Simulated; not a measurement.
# From PBEsol to G0W0: SnC (honeycomb multilayer)

Aim: the quasiparticle gap of SnC (honeycomb multilayer), starting from PBEsol.

Method: PBEsol, then G0W0 on it, plane waves, PAW.

Report form: the programs' logs are mostly left out.

## (1) The structure

The cell holds 4 atoms: 2 Sn and 2 C. Cell: a = 3.686 Å, b = 3.686 Å, c = 28.100 Å, α = 90.0°, β = 90.0°, γ = 120.0°. Regions: layer 1 (SnC-hc), 2 atoms (1 Sn and 1 C); layer 2 (SnC-hc), 2 atoms (1 Sn and 1 C). Vacuum lies along c.

The structure was relaxed with PBEsol-D3(BJ). The runs that relaxed it are not among those shown. The Coulomb interaction is cut off across the vacuum.

## (2) Bands along the symmetry lines

Levels along a band path, at the cheap level, show where the edges lie and whether the meshes to come will hold them.

This step: DFT, PBEsol, plane waves, PAW; PAW set soft_1.

Contents of input.yaml:

```yaml
crystal:
  lattice:
    - [3.6860848955, 0.0, 0.0]
    - [-1.8430424477, 3.19224316, 0.0]
    - [0.0, 0.0, 28.1]
  atoms:
    - { symbol: Sn, position: [0.3333333333, 0.6666666667, 0.4568377378] }
    - { symbol: C, position: [0.6666666667, 0.3333333333, 0.4578987507] }
    - { symbol: Sn, position: [0.6666666667, 0.3333333333, 0.5431622622] }
    - { symbol: C, position: [0.3333333333, 0.6666666667, 0.5421012493] }
  periodic: [true, true, false]
kpoints:
  mp_grid: { grid: [6, 6, 1] }
  band_path:
    path:
      - [0, 0, 0]
      - [0.5, 0, 0]
      - [0.3333333333333, 0.3333333333333, 0]
      - [0, 0, 0]
    npoints: 10
hamiltonian:
  xc: pbesol
  pseudopotentials: { kind: paw, paw: { folder: soft_1 }, xc_functional: pbe }
scf:
  occupations: { method: fermi_dirac, width: 0.02 }
  n_extra_bands: 5
output:
  eigenvalues: true
  write_density: true
  write_potential: true
  elf: true
  volumetric_format: npy
```

Command:

```bash
$ dft run input.yaml --threads 4 --pin off --max-ram 17510MiB --backend cpu --events-out ev --progress --plain --runs-dir out
```

The job ended after 3 s (4 threads of Arm Neoverse V1, shared host; peak memory 0.58 GiB).

This step gave:

- filled bands: 18
- gap: 0.8428 eV
- valence top at: k = (0.200, 0.200, 0.000)
- conduction bottom at: Γ
- least direct gap: 1.304 eV
- cell height: 28.1 Å
- thickness between outer atoms: 2.426 Å
- ionisation potential (top face): 4.215 eV
- electron affinity (top face): 3.372 eV

The gap is indirect, with the least direct gap 0.46 eV higher.

Electronic bands along the path, in eV, zero at the top of the highest nominally filled band:

```csv
point,band 15,band 16,band 17,band 18,band 19,band 20,band 21,band 22
Γ,-1.66,-1.66,-0.46,-0.46,0.84,2.01,3.05,3.86
halfway,-3.48,-2.76,-1.32,-0.34,2.29,2.70,2.79,4.71
M,-3.55,-2.17,-2.02,-0.78,1.14,2.83,3.75,4.36
halfway,-4.75,-3.01,-1.90,-0.64,2.18,3.53,4.48,4.89
K,-5.64,-3.79,-1.18,-1.18,3.30,3.30,5.59,6.24
halfway,-3.61,-3.23,-1.97,-0.04,2.43,3.13,3.85,4.12
Γ,-1.66,-1.66,-0.46,-0.46,0.84,2.01,3.05,3.86
```

ELF in the ca plane at fractional y = 0.333, with atoms of C and Sn within 0.2 Å of it. It is the smooth field of the valence electrons, not physical close to the nuclei.

Ten even steps from '0' (0.00) to '9' (0.81), each cell a mean:
```
00000000000000000135788753223334421000000000
00000000000000001247998985221123331000000000
00000000000000001257962697310013442000000000
00000000000000001257961697310003442000000000
00000000000000001247997886221123332000000000
00000000000000000135788763223334421000000000
00000000000000000124555431235555321000000000
00000000000000000123333321246665310000000000
00000000000000000123333321246665310000000000
00000000000000000124444321235555321000000000
```
Columns run along c (16.0 Å, from fractional 0.17 to 0.74 of the cell), rows up along a (3.7 Å). Atoms in or near the plane, at fractional coordinates: C at (0.46, 0.67), Sn at (0.54, 0.67).

Valence density in the ca plane at fractional y = 0.333, with atoms of C and Sn within 0.2 Å of it. It is the smooth field of the valence electrons, not physical close to the nuclei.

Ten steps, logarithmic in the rise over the least value, from '0' (0 e/Å³) to '9' (10 e/Å³), each cell a mean:
```
00000000000000000001234322234432100000000000
00000000000000000002345543357763100000000000
00000000000000000012456643479985200000000000
00000000000000000012456653479985210000000000
00000000000000000002355543358864200000000000
00000000000000000001234332234542100000000000
00000000000000000001233321123322100000000000
00000000000000000001223221122221100000000000
00000000000000000001223221122221000000000000
00000000000000000001223221123321100000000000
```
Columns run along c (16.0 Å, from fractional 0.17 to 0.74 of the cell), rows up along a (3.7 Å). Atoms in or near the plane, at fractional coordinates: C at (0.46, 0.67), Sn at (0.54, 0.67).

## (3) G0W0 on the 6×6×1 mesh

Now the one-shot GW correction: screening in the RPA, then the self-energy of the levels asked for. This step takes PAW set soft_1 files.

This step: G0W0 on PBEsol, plane waves, PAW; PAW set soft_1.

input.yaml, the sections that differ from step 2:

```yaml
kpoints:
  mp_grid: { grid: [6, 6, 1] }
scf:
  occupations: { method: fixed }
  convergence: { dr2_threshold: 1.0e-10 }
gw:
  n_empty_bands: 393
  ecut_chi: 65.0
  qp_bands: [v2, c2]
  qp_kpoints: band_edges
  screening: { model: contour_deformation }
# crystal, hamiltonian: as in step 2
# output: removed
```

It took 2 min on 4 threads; peak memory 2.3 GiB.

This step gave:

```yaml
bands_summed: 411
plane_waves_in_the_screening_matrix: 427
q_points_in_the_mesh: 36
g0w0_gap_on_the_mesh: 1.708 eV
k_of_the_valence_top: 0.1667, 0.1667, 0
k_of_the_conduction_bottom: 0, 0, 0
starting_gap_on_the_mesh: 0.8847 eV
z_at_the_valence_top: 0.7002
z_at_the_conduction_bottom: 0.7250
least_direct_g0w0_gap_on_the_computed_points: 2.074 eV
```

The gap on the mesh goes from 0.88 eV to 1.71 eV, a correction of +0.82 eV. Between the two edge states, bare exchange in place of the xc potential would open the gap by 5.72 eV, and correlation takes back 4.90 eV. The start differs from the 0.84 eV found before because this mesh misses an edge.

Limits: finite bands, cutoff and mesh; coarse mesh for a sheet; no spin-orbit coupling. v1 is the top filled band, c1 the lowest empty one. The levels before and after the correction (eV, zero at the valence-band top of each column):

```csv
,conduction bottom,valence top
Kohn-Sham,0.88,0.00
G0W0,1.71,0.00
```

```csv
,level,occupation,energy (eV)
Kohn-Sham,Γ v2-v1,2,-0.420
Kohn-Sham,Γ c1,0,0.885
Kohn-Sham,Γ c2,0,2.049
Kohn-Sham,(0.167 0.167 0) v2,2,-1.929
Kohn-Sham,(0.167 0.167 0) v1,2,0.000
Kohn-Sham,(0.167 0.167 0) c1,0,2.469
Kohn-Sham,(0.167 0.167 0) c2,0,3.170
G0W0,Γ v2-v1,2,-0.366
G0W0,Γ c1,0,1.708
G0W0,Γ c2,0,2.883
G0W0,(0.167 0.167 0) v2,2,-1.983
G0W0,(0.167 0.167 0) v1,2,0.000
G0W0,(0.167 0.167 0) c1,0,3.135
G0W0,(0.167 0.167 0) c2,0,4.004
```

The parts of the quasiparticle energy at the two band edges (eV; QP = start + Σx + Σc − Vxc):

```csv
run,edge,start,Σx,Σc,Vxc,Z,QP
G0W0,valence top,-4.26,-16.24,1.69,-14.37,0.70,-4.44
G0W0,conduction bottom,-3.37,-10.60,-3.21,-14.45,0.72,-2.73
```

The mesh misses an edge: the PBEsol gap is 0.88 eV on it and 0.84 eV over path and its own mesh together. Taking the shift of +0.82 eV as rigid gives 1.67 eV for the zone.

## (4) Spin-orbit coupling

Spin-orbit coupling can split or shift the edges; a non-collinear run measures by how much.

This step: DFT, PBEsol with spin-orbit coupling, plane waves, PAW; PAW set soft_1.

Contents of input.yaml:

```yaml
crystal:
  lattice:
    - [3.6860848955, 0.0, 0.0]
    - [-1.8430424477, 3.19224316, 0.0]
    - [0.0, 0.0, 28.1]
  atoms:
    - { symbol: Sn, position: [0.3333333333, 0.6666666667, 0.4568377378] }
    - { symbol: C, position: [0.6666666667, 0.3333333333, 0.4578987507] }
    - { symbol: Sn, position: [0.6666666667, 0.3333333333, 0.5431622622] }
    - { symbol: C, position: [0.3333333333, 0.6666666667, 0.5421012493] }
  periodic: [true, true, false]
kpoints:
  mp_grid: { grid: [6, 6, 1] }
  band_path:
    path:
      - [0.0, 0.0, 0.0]
      - [0.5, 0.0, 0.0]
      - [0.3333333333, 0.3333333333, 0.0]
      - [0.2, 0.2, 0.0]
    npoints: 1
hamiltonian:
  xc: pbesol
  pseudopotentials: { kind: paw_fr, paw: { folder: soft_1 }, xc_functional: pbe }
scf:
  occupations: { method: fermi_dirac, width: 0.02 }
  n_extra_bands: 10
magnetization:
  noncollinear: true
  spin_orbit: true
output:
  eigenvalues: true
```

Wall time 12 s (4 threads); peak memory 1.2 GiB.

Numbers from this step:

```
gap                             : 0.8473 eV
valence top at                  : k = (0.200, 0.200, 0.000)
conduction bottom at            : Γ
least direct gap                : 1.274 eV
cell height                     : 28.1 Å
thickness between outer atoms   : 2.426 Å
ionisation potential (top face) : 4.218 eV
electron affinity (top face)    : 3.371 eV
```

The gap is that of PBEsol.

With spin-orbit coupling the PBEsol gap goes from 0.843 eV to 0.847 eV, a change of +0.004 eV, read at the same corners and edge points and on the mesh. Added to the G0W0 gap, 1.666 eV (1.708 eV on the mesh, less 0.042 eV for edges off it), it gives 1.671 eV.

## (5) Summary of results

- PBEsol gap: 0.84 eV, indirect
- G0W0 gap on the mesh: 1.71 eV, from k = (0.167, 0.167, 0.000) to k = Γ
- G0W0 gap over the zone (rigid shift): 1.67 eV
- with the spin-orbit change: 1.67 eV
- GW settings: 6×6×1 mesh, 393 empty bands, screening to 65 eV, PAW set soft_1 files
- known limits: not at the basis limit; coarse mesh for a sheet

**Reading.** G0W0 changes the gap by +0.82 eV, from 0.88 eV to 1.71 eV on the mesh: the valence edge shifts by −0.18 eV and the conduction edge by +0.64 eV on the run's own scale; in a sheet such absolute shifts are far from their band limit. Z is 0.70 and 0.72 at the edges, as usual for well-defined quasiparticles. The GW step took 2 min, about 40 times the 3 s of the PBEsol step. The run is at finite bands, cutoff and mesh; with a second rung (180 bands and 36 eV gave 1.55 eV, 411 bands and 65 eV 1.71 eV), a line in one over the bands estimates the limit at 1.83 eV on this mesh. Here neighbouring layers have come within bonding distance, so this is no stack of separate sheets. The mesh in the plane is coarse for a sheet; gap and any exciton binding can still move on denser ones.

[Paths, hosts, dates, memory and timing lines, banners, echoed tables and standing remarks are left out of the program output.]

[Logs are printed without paths, hosts, clocks, repeated set-up lines and the standing remarks that a program may print on its own settings, such as how far it seeks lower states.]

[Runs of the session that timed out or met a known fault of the program may be left out.]

[Cells called generated may have been cut or substituted from an entry of the Crystallography Open Database or the Materials Project.]

[Hosts, paths, dates, database ids (printed as entryN), source tags and the programs' standing remarks are cut or masked in the printed files.]
